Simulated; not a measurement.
## From PBEsol to G0W0: TeWSe (2H monolayer)

Aim: the quasiparticle gap of TeWSe (2H monolayer), starting from PBEsol.

Main program and level: unnamed code; PBEsol, then G0W0 on it, plane waves, PAW.

### 1. The structure

The cell holds 3 atoms: 1 W, 1 Se and 1 Te. Cell: a = 3.435 Å, b = 3.435 Å, c = 34.200 Å, α = 90.0°, β = 90.0°, γ = 120.0°. Vacuum lies along c.

The start is a generated structure, not a measured one. At the settings of the band run the largest force is still 0.08 eV/Å. Spin-orbit coupling is left out unless a step names it. The Coulomb interaction is cut off across the vacuum.

The logs state that the PAW files were generated under PBE.

### 2. Relaxation

The structure is relaxed first.

This step: DFT, PBEsol-D3(BJ), plane waves, PAW; PAW set soft_1.

File input.yaml:

```yaml
crystal:
  lattice:
    - [3.435, 0.0, 0.0]
    - [-1.7175, 2.974797262, 0.0]
    - [0.0, 0.0, 34.2]
  atoms:
    - { symbol: W, position: [0.3333333333, 0.6666666667, 0.5] }
    - { symbol: Se, position: [0.6666666667, 0.3333333333, 0.550877193] }
    - { symbol: Te, position: [0.6666666667, 0.3333333333, 0.449122807] }
  periodic: [true, true, false]
kpoints:
  mp_grid: { grid: [9, 9, 1] }
hamiltonian:
  xc: pbesol
  dispersion: d3bj
  pseudopotentials: { kind: paw, paw: { folder: soft_1 }, xc_functional: pbe }
scf:
  occupations: { method: fermi_dirac, width: 0.02 }
relax:
  f_tol: 0.01
  max_steps: 100
  cell: {}
```

Command:

```sh
dft run input.yaml --threads 4 --pin off --max-ram 17510MiB --backend cpu --events-out ev --progress --plain --runs-dir out
```

Numbers of over 12 decimals in the logs are rounded to 6 here.

Output:

```text
Engine: dft, aarch64-unknown-linux-gnu
Pseudopotentials: kind: paw
Pseudopotential: W, paw, valence charge 14, recommended cutoff 420 eV (normal), soft_1/W.paw
Pseudopotential: Se, paw, valence charge 16, recommended cutoff 420 eV (normal), soft_1/Se.paw
Pseudopotential: Te, paw, valence charge 16, recommended cutoff 420 eV (normal), soft_1/Te.paw
Functional definition: PBEsol
  exchange = pbesol_x
  correlation = pbesol_c
Crystal: 3 atoms, lattice volume = 349.470 Å³
Basis set: ecut = 420 eV, 6799 PW (Γ), exchange–correlation on 48×48×480 points (8 copies of the dense FFT grid, shifted against one another)
Bands: 28, of which v1, the nominal top of the filled ones, is band 23 counted from 1 (22 counted from 0)
Symmetry: 6 space group operations
Space group: P3m1 (ITA 156), of the structure as read, at distance tolerance 7.0e-5 Å
k-points: 12 of 81 (time reversal used)
Non-local potential: W, projectors of the file, l = 0: 3, l = 1: 2, l = 2: 2, l = 3: 1
Non-local potential: Se, projectors of the file, l = 0: 2, l = 1: 2, l = 2: 3, l = 3: 1
Non-local potential: Te, projectors of the file, l = 0: 2, l = 1: 2, l = 2: 2, l = 3: 1
PAW form: soft (Blöchl's): semilocal exchange-correlation on the pseudo side does not see the compensation charge
PAW frozen core: W, regenerated for the run's functional, and the local potential with it (the file was generated under x = pbe(κ = 0.804, μ = 0.219515), c = pbe(β = 0.066725))
PAW frozen core: Se, regenerated for the run's functional, and the local potential with it (the file was generated under x = pbe(κ = 0.804, μ = 0.219515), c = pbe(β = 0.066725))
PAW frozen core: Te, regenerated for the run's functional, and the local potential with it (the file was generated under x = pbe(κ = 0.804, μ = 0.219515), c = pbe(β = 0.066725))
PAW one-centre angular grid: W, 590 points (default); XC on 64 Gauss nodes
PAW one-centre angular grid: Se, 590 points (default); XC on 64 Gauss nodes
PAW one-centre angular grid: Te, 590 points (default); XC on 64 Gauss nodes
Initial density: superposition of atomic densities (neutral atoms: chi_scale 0, normalization atom)
Initial wavefunctions: pseudopotential atomic-orbital guess
Functional: x = pbesol(κ = 0.804, μ = 0.123457), c = pbesol(β = 0.046)
SCF iter   1: F=—  HF=-22585.365007 eV  |F-HF|=—  |Δ(HF+E_count)|=         —  Δρ=1.37e-2  dr2=1.69e0  ethr=3.10e-3  ⟨swp⟩=19.0  Hψ=2825  notcnv=0
preconditioner: auto → Resta (q_TF=auto, 1.946 Å⁻¹)  ε∞=2.0  [insulator: Δε(μ)=1.134 eV  Ē_g=8.247 eV  σ=0.020 eV  W_gap=1.00  n_scr=20 (ndim 8)  ℏωp=8.4 eV  f_vac=0.775  D(μ)=0.00/eV (n_scr^D=0)  ε∞_Penn≈2.0  vacuum switching on, ρ_ref=4.9e-3 e/Å³]
SCF iter   2: F=—  HF=-22585.149615 eV  |F-HF|=—  |Δ(HF+E_count)|=   2.15e-1  Δρ=9.88e-3  dr2=1.30e0  ethr=3.10e-3  ⟨swp⟩=4.2  Hψ=672  notcnv=0  defer=12
SCF iter   3: F=—  HF=-22585.053017 eV  |F-HF|=—  |Δ(HF+E_count)|=   9.66e-2  Δρ=5.43e-3  dr2=5.90e-1  ethr=2.82e-3  ⟨swp⟩=4.1  Hψ=572  notcnv=0  defer=12
SCF iter   4: F=—  HF=-22585.016223 eV  |F-HF|=—  |Δ(HF+E_count)|=   3.68e-2  Δρ=3.88e-3  dr2=2.05e-1  ethr=1.28e-3  ⟨swp⟩=3.3  Hψ=594  notcnv=0  defer=12
SCF iter   5: F=—  HF=-22584.990801 eV  |F-HF|=—  |Δ(HF+E_count)|=   2.54e-2  Δρ=1.52e-3  dr2=1.04e-2  ethr=4.45e-4  ⟨swp⟩=2.8  Hψ=482  notcnv=0  defer=12
SCF iter   6: F=—  HF=-22584.990598 eV  |F-HF|=—  |Δ(HF+E_count)|=   2.03e-4  Δρ=3.87e-4  dr2=4.00e-4  ethr=2.26e-5  ⟨swp⟩=3.2  Hψ=627  notcnv=0  defer=12
SCF iter   7: F=—  HF=-22584.990749 eV  |F-HF|=—  |Δ(HF+E_count)|=   1.51e-4  Δρ=1.18e-4  dr2=7.57e-5  ethr=8.69e-7  ⟨swp⟩=3.2  Hψ=704  notcnv=0  defer=12
SCF iter   8: F=—  HF=-22584.990715 eV  |F-HF|=—  |Δ(HF+E_count)|=   3.40e-5  Δρ=2.95e-5  dr2=3.61e-6  ethr=1.65e-7  ⟨swp⟩=3.2  Hψ=548  notcnv=0  defer=12
SCF iter   9: F=—  HF=-22584.990717 eV  |F-HF|=—  |Δ(HF+E_count)|=   2.17e-6  Δρ=6.08e-6  dr2=4.17e-7  ethr=7.86e-9  ⟨swp⟩=4.4  Hψ=740  notcnv=0  defer=12
SCF iter  10: F=-22584.990718 eV  HF=-22584.990718 eV  |F-HF|=2.30e-8  |Δ(HF+E_count)|=   1.25e-7  Δρ=1.82e-6  dr2=2.12e-8  ethr=2.17e-10  ⟨swp⟩=7.9  Hψ=1580  notcnv=0
SCF 1 converged in 10 iterations: F = -22584.990718 eV  dr2 = 2.12e-8
  greatest PAW one-centre occupation: 1.000 electrons in one spin orbital (limit 2), on the Se atom at site 1 (counted from 0), in its partial waves of l = 2
relax step   1: F+E_penalty+E_count = -22584.99071756 eV  Δ(F+E_penalty+E_count) = +0.000e0 eV  max|allowed force component| = 3.110e0 eV/Å  Δτ_max = 0.0000 Å  P = -3.190 N/m  Ω = 349.470 Å³  fix = [c, alpha, beta]  reactions: c -0.000 N/m  (10 SCF iters, dr2 threshold 1.00e-7 eV, accepted)
[...]
relax step   2: F+E_penalty+E_count = -22584.85572605 eV  Δ(F+E_penalty+E_count) = +1.350e-1 eV  max|allowed force component| = 4.255e0 eV/Å  Δτ_max = 0.1950 Å  P = -0.549 N/m  Ω = 342.701 Å³  energy of the carried Pulay correction = +3.312e-4 eV  fix = [c, alpha, beta]  (9 SCF iters, dr2 threshold 3.00e-7 eV, rejected (line search))
[...]
relax step   3: F+E_penalty+E_count = -22585.22977576 eV  Δ(F+E_penalty+E_count) = -2.391e-1 eV  max|allowed force component| = 5.343e-1 eV/Å  Δτ_max = 0.0854 Å  P = -1.530 N/m  Ω = 333.105 Å³  energy of the carried Pulay correction = +8.120e-4 eV  fix = [c, alpha, beta]  reactions: c -0.000 N/m  (14 SCF iters, accepted)
[...]
relax step   4: F+E_penalty+E_count = -22585.24618675 eV  Δ(F+E_penalty+E_count) = -1.641e-2 eV  max|allowed force component| = 2.464e-1 eV/Å  Δτ_max = 0.0394 Å  P = +0.072 N/m  Ω = 331.989 Å³  energy of the carried Pulay correction = +8.688e-4 eV  fix = [c, alpha, beta]  reactions: c +0.000 N/m  (7 SCF iters, dr2 threshold 3.00e-7 eV, accepted)
[...]
relax step   5: F+E_penalty+E_count = -22585.24797751 eV  Δ(F+E_penalty+E_count) = -1.791e-3 eV  max|allowed force component| = 9.900e-3 eV/Å  Δτ_max = 0.0109 Å  P = +0.026 N/m  Ω = 331.116 Å³  energy of the carried Pulay correction = +9.133e-4 eV  fix = [c, alpha, beta]  reactions: c +0.000 N/m  (7 SCF iters, dr2 threshold 3.00e-7 eV, accepted)
[...]
relax step   6: F+E_penalty+E_count = -22585.24708319 eV  Δ(F+E_penalty+E_count) = +8.943e-4 eV  max|allowed force component| = 9.882e-3 eV/Å  Δτ_max = 0.0000 Å  P = +0.024 N/m  Ω = 331.116 Å³  fix = [c, alpha, beta]  reactions: c +0.000 N/m  stress off target by 2.40e-2 N/m on what of the cell is left free  SCF on the basis re-selected at this cell (its energy is not comparable with the rows above)  (8 SCF iters)
basis re-selected at this cell: Δ(F+E_penalty+E_count) = +8.943e-4 eV, ΔP = -0.002 N/m vs the last step (what re-selecting the basis moved, of the pressure what is left beyond the Pulay correction that the steps carried, after the strain that the cell walked since its last selection, with what the two solves' SCF thresholds leave and, on support functions, any second-order correction that the steps lacked; it is no m [...]
SCF converged after 8 iterations
Free energy (F): -22585.247083 eV
Harris-Foulkes:  -22585.247083 eV  (|F-HF|=3.27e-11)
Internal energy: -22585.247083 eV  (E = F + TS)
E sigma→0 (E₀):  -22585.247083 eV
Fermi energy:    -4.211911 eV
--- Per-component energies (eV) ---
  E_band       = -1532.310126
  E_kinetic    = 708.858727
  E_local      = -138502.640578  (includes V_loc(G=0)·N_el)
  E_nonlocal   = -305.757046
  E_hartree    = 68871.901024
  E_xc         = -473.089497
  E_vxc        = -424.854074  (∫ρ·V_xc dr)
  E_paw        = -15132.307535  (= ΣΔE_a)
  E_vpaw       = -751.718861  (= ΣTr[D̂ρ^β])
  E_aug_tail   = -0.000134  (compensation charges beyond the density's cutoff)
  E_ewald      = 62247.163851
  E_disp       = -0.981017  (pairwise vdW)
  E_core_change = 1.605121  (= ΣΔE_core)
  E_smearing   = -0.000000  (= −TS)
  E_closure    = -0.000000  (closes the sum)
  Σ components = -22585.247083   (vs F -22585.247083, Δ=0.00e0)
--- Forces (eV/Å), atoms counted from 1 ---
  atom   1  W      0.00000000     0.00000000     0.00988249
  atom   2  Se     0.00000000    -0.00000000    -0.00940789
  atom   3  Te     0.00000000    -0.00000000    -0.00047400
  max |Σ_I F_I| component: 5.99e-7 eV/Å
--- 2D stress c σ (N/m, compression-positive) ---
        0.024050       0.000000       0.000000
       -0.000000       0.024050       0.000000
        0.000000       0.000000       0.000000
  P = ½ c Tr σ = 0.0240 N/m
--- Relaxed structure (5 steps of the walk, 4 accepted, 1 SCFs on fresh bases) ---
  F+E_penalty+E_count = -22585.24708319 eV   max|allowed force component| = 9.882e-3 eV/Å   (the final SCF, on the basis selected at the relaxed cell)
  cell:  # Å, volume = 331.1157 Å³
    - [3.343579, 0.0, 0]
    - [-1.671789, 2.895624, 0]
    - [0, 0, 34.2]
  atoms:
    - { symbol: W, position: [0.333333, 0.666667, 0.502436] }
    - { symbol: Se, position: [0.666667, 0.333333, 0.550087] }
    - { symbol: Te, position: [0.666667, 0.333333, 0.447476] }
```

It took 20 s on 4 threads of Arm Neoverse V1, shared host; peak memory 0.67 GiB.

Step by step:

```
step  energy less that of the first step (eV)  largest force component (eV/Å)  volume (Å³)
   1                                   0.0000                          3.1099       349.47
   2                                   0.1350                          4.2550       342.70
   3                                  -0.2391                          0.5343       333.10
   4                                  -0.2555                          0.2464       331.99
   5                                  -0.2573                          0.0099       331.12
  6*                                  -0.2564                          0.0099       331.12
```

Relaxation steps marked * repeat the geometry before them on a plane-wave basis chosen anew for their cell, so energy and pressure can jump there. Relaxation step 2 was tried and not accepted.

Forces are held to the 6 operations that the run works with; a distortion that breaks them can't arise in this run.

```
cell as run  before  after  change
      a (Å)   3.435  3.344  -2.7 %
      b (Å)   3.435  3.344  -2.7 %
```

The atoms that moved most (Å, along periodic axes as changes of fractional coordinates times the final cell, across vacuum about the mean position):

```
atom     dx     dy      dz  length
  W1  0.000  0.000   0.083   0.083
 Te3  0.000  0.000  -0.056   0.056
 Se2  0.000  0.000  -0.027   0.027
```

The relaxed structure:

```xyz
3
Lattice="3.3436 0.0000 0.0000 -1.6718 2.8956 0.0000 0.0000 0.0000 34.2000" Properties=species:S:1:pos:R:3
W     0.0000    1.9304   17.1833
Se    1.6718    0.9652   18.8130
Te    1.6718    0.9652   15.3037
```

### 3. The PBEsol band structure

Levels along a band path and on the mesh show where this functional puts the band edges.

This step: DFT, PBEsol, plane waves, PAW; PAW set soft_1.

The cell differs from the one that the last finished run ended in (c 34.200 → 30.200 Å).

File input.yaml:

```yaml
crystal:
  lattice:
    - [3.3435786038, 0.0, 0.0]
    - [-1.6717893019, 2.8956240105, 0.0]
    - [0.0, 0.0, 30.2]
  atoms:
    - { symbol: W, position: [0.3333333333, 0.6666666667, 0.5041386363] }
    - { symbol: Se, position: [0.6666666667, 0.3333333333, 0.5581009064] }
    - { symbol: Te, position: [0.6666666667, 0.3333333333, 0.4418990936] }
  periodic: [true, true, false]
kpoints:
  mp_grid: { grid: [6, 6, 1] }
  band_path:
    path:
      - [0, 0, 0]
      - [0.5, 0, 0]
      - [0.3333333333333, 0.3333333333333, 0]
      - [0, 0, 0]
    npoints: 10
hamiltonian:
  xc: pbesol
  pseudopotentials: { kind: paw, paw: { folder: soft_1 }, xc_functional: pbe }
scf:
  occupations: { method: fermi_dirac, width: 0.02 }
  n_extra_bands: 5
output:
  eigenvalues: true
  forces: true
  stress: true
  write_density: true
  write_potential: true
  elf: true
  volumetric_format: npy
```

Output:

```text
[...]
Crystal: 3 atoms, lattice volume = 292.389 Å³
Basis set: ecut = 420 eV, 5789 PW (Γ), exchange–correlation on 48×48×432 points (8 copies of the dense FFT grid, shifted against one another)
Bands: 28, of which v1, the nominal top of the filled ones, is band 23 counted from 1 (22 counted from 0)
Symmetry: 6 space group operations
[...]
k-points: 7 of 36 (time reversal used)
[...]
SCF iter   1: F=—  HF=-22584.744909 eV  |F-HF|=—  |Δ(HF+E_count)|=         —  Δρ=1.52e-2  dr2=2.79e0  ethr=3.10e-3  ⟨swp⟩=17.0  Hψ=1525  notcnv=0
[...]
SCF iter  10: F=-22584.263719 eV  HF=-22584.263719 eV  |F-HF|=4.43e-8  |Δ(HF+E_count)|=   2.00e-7  Δρ=3.12e-6  dr2=2.99e-8  ethr=2.17e-10  ⟨swp⟩=28.0  Hψ=2128  notcnv=0
SCF 1 converged in 10 iterations: F = -22584.263719 eV  dr2 = 2.99e-8
[...]
NSCF: frozen V_eff on 31 k-points
WARN: The input density's exchange-correlation potential varies sharply where the density is thin. Do not read a vacuum level from v_tot or v_xc, or from such a field of the output density. On a cell that repeats whose density bears no net charge and no dipole along the vacuum's axis use v_es (v_loc + v_h of the components); under efield.dipole_correction with no amplitude use v_es + v_field, which holds any external [...]
SCF converged after 10 iterations
Free energy (F): -22584.263719 eV
[...]
Internal energy: -22584.263719 eV  (E = F + TS)
E sigma→0 (E₀):  -22584.263719 eV
Fermi energy:    -4.232093 eV
[...]
--- Forces (eV/Å), atoms counted from 1 ---
  atom   1  W      0.00000000     0.00000000     0.02040641
  atom   2  Se     0.00000000    -0.00000000     0.05844754
  atom   3  Te     0.00000000    -0.00000000    -0.07886268
  max |Σ_I F_I| component: 8.72e-6 eV/Å
--- 2D stress c σ (N/m, compression-positive) ---
        1.711142       0.000000       0.000000
        0.000000       1.711142       0.000000
        0.000000       0.000000       0.000000
  P = ½ c Tr σ = 1.7111 N/m
--- Band table (eV; the first three rows and the last of 7) ---
  k-point 0: bands = [... 19 lower, -7.0705, -5.6611, -5.6611, -5.3388, -1.8644 (-1.8644°), -1.8644 (-1.8644°), -0.9891, -0.9640, ... 1 higher]
  k-point 1: bands = [... 19 lower, -6.9127, -6.2134, -6.0030, -5.4352, -2.7634, -2.2621, -2.0000, -1.0230, ... 1 higher]
  k-point 2: bands = [... 19 lower, -7.3653, -6.9184, -6.1058, -5.6115, -3.1472, -2.5924, -1.6763, -0.6281, ... 1 higher]
  k-point 6: bands = [... 19 lower, -8.3842, -8.3477, -7.0849, -4.9672, -3.3258, -2.5788, -1.5017, -0.2061, ... 1 higher]
  ° read free of the cell's end (the report's vacuum.weakly_bound_levels)
```

The job ended after 5.3 s (4 threads; peak memory 0.62 GiB; 20 s of CPU time).

Reading the cycles: dr2 is the Hartree energy of the density residual (eV), the measure of convergence; HF is the Harris–Foulkes estimate of the energy, which meets the free energy F at convergence.

This step gave:

| Quantity | Value |
| --- | --- |
| filled bands | 23 |
| gap | 1.468 eV |
| valence top at | K |
| conduction bottom at | k = (0.200, 0.200, 0.000) |
| least direct gap | 1.641 eV |
| cell height | 30.2 Å |
| thickness between outer atoms | 3.509 Å |
| ionisation potential (top face) | 5.306 eV |
| electron affinity (top face) | 3.838 eV |

Over mesh and path the gap is 1.468 eV, from k = (0.333, 0.333, 0.000) to k = (0.200, 0.200, 0.000). The least direct gap found is 1.641 eV, at k = (0.333, 0.333, 0.000). On the 6×6×1 mesh alone the same run gives 1.492 eV, so that mesh misses an edge of PBEsol: 1.492 − 1.468 = +0.024 eV. The program's warnings for this run: xc potential rough in thin density.

Electronic bands along the path, in eV, zero at the top of the highest nominally filled band:

```
  point  band 20  band 21  band 22  band 23  band 24  band 25  band 26  band 27
      Γ    -2.10    -0.69    -0.69    -0.37     3.10     3.10     3.98     4.00
halfway    -2.10    -1.67    -0.94    -0.84     1.75     2.60     2.87     4.17
      M    -2.70    -2.07    -0.94    -0.37     2.38     2.41     3.47     4.26
halfway    -3.14    -2.52    -2.02    -0.24     2.10     2.79     3.19     3.93
      K    -3.42    -3.38    -2.12     0.00     1.64     2.39     3.47     4.76
halfway    -2.98    -1.75    -1.30    -0.44     1.49     2.41     2.64     4.16
      Γ    -2.10    -0.69    -0.69    -0.37     3.10     3.10     3.98     4.00
```

ELF in the ca plane at fractional y = 0.333, with atoms of Se and Te within 0.2 Å of it. It is the smooth field of the valence electrons, not physical close to the nuclei.

Ten even steps from '0' (0.00) to '9' (0.89), each cell a mean:
```
00000000146876445642247888886410000000000000
00000001478974113542257657999741000000000000
00000002579962001442256314999752000000000000
00000002479963002442257535999742000000000000
00000001358875334542257778998531000000000000
00000000124676556532235777764200000000000000
00000000001233444322322443210000000000000000
00000000000112333213321221100000000000000000
00000000012455555422224565532000000000000000
```
Columns run along c (16.0 Å, from fractional 0.27 to 0.80 of the cell), rows up along a (3.3 Å). Atoms in or near the plane, at fractional coordinates: Se at (0.56, 0.67), Te at (0.44, 0.67).

Electrostatic potential energy in the ca plane at fractional y = 0.333, with atoms of Se and Te within 0.2 Å of it. With pseudopotentials it is smooth inside the atoms' cores, unlike the true potential.

Ten even steps from '0' (-30 eV) to '9' (0 eV), each cell a mean:
```
99999999999999998620026777763236899999999999
99999999999999997203303788733643799999999999
99999999999999997129911788627982699999999999
99999999999999997117702788725862799999999999
99999999999999998400005777742324899999999999
99999999999999998753357766676568999999999999
99999999999999999887787533578889999999999999
99999999999999999988887533578999999999999999
99999999999999999876677655677788999999999999
```
Columns run along c (16.0 Å, from fractional 0.21 to 0.74 of the cell; values clipped at the 3rd and 97th percentile), rows up along a (3.3 Å). Atoms in or near the plane, at fractional coordinates: Se at (0.56, 0.67), Te at (0.44, 0.67).

(Part 1 of 2 ends here.)

[Paths, hosts, dates, memory and timing lines, banners, echoed tables and standing remarks are left out of the program output.]

[Logs are printed without paths, hosts, clocks, repeated set-up lines and the standing remarks that a program may print on its own settings, such as how far it seeks lower states.]

[Runs of the session that timed out or met a known fault of the program may be left out.]

[Cells called generated may have been cut or substituted from an entry of the Crystallography Open Database or the Materials Project.]

[Hosts, paths, dates, database ids (printed as entryN), source tags and the programs' standing remarks are cut or masked in the printed files.]
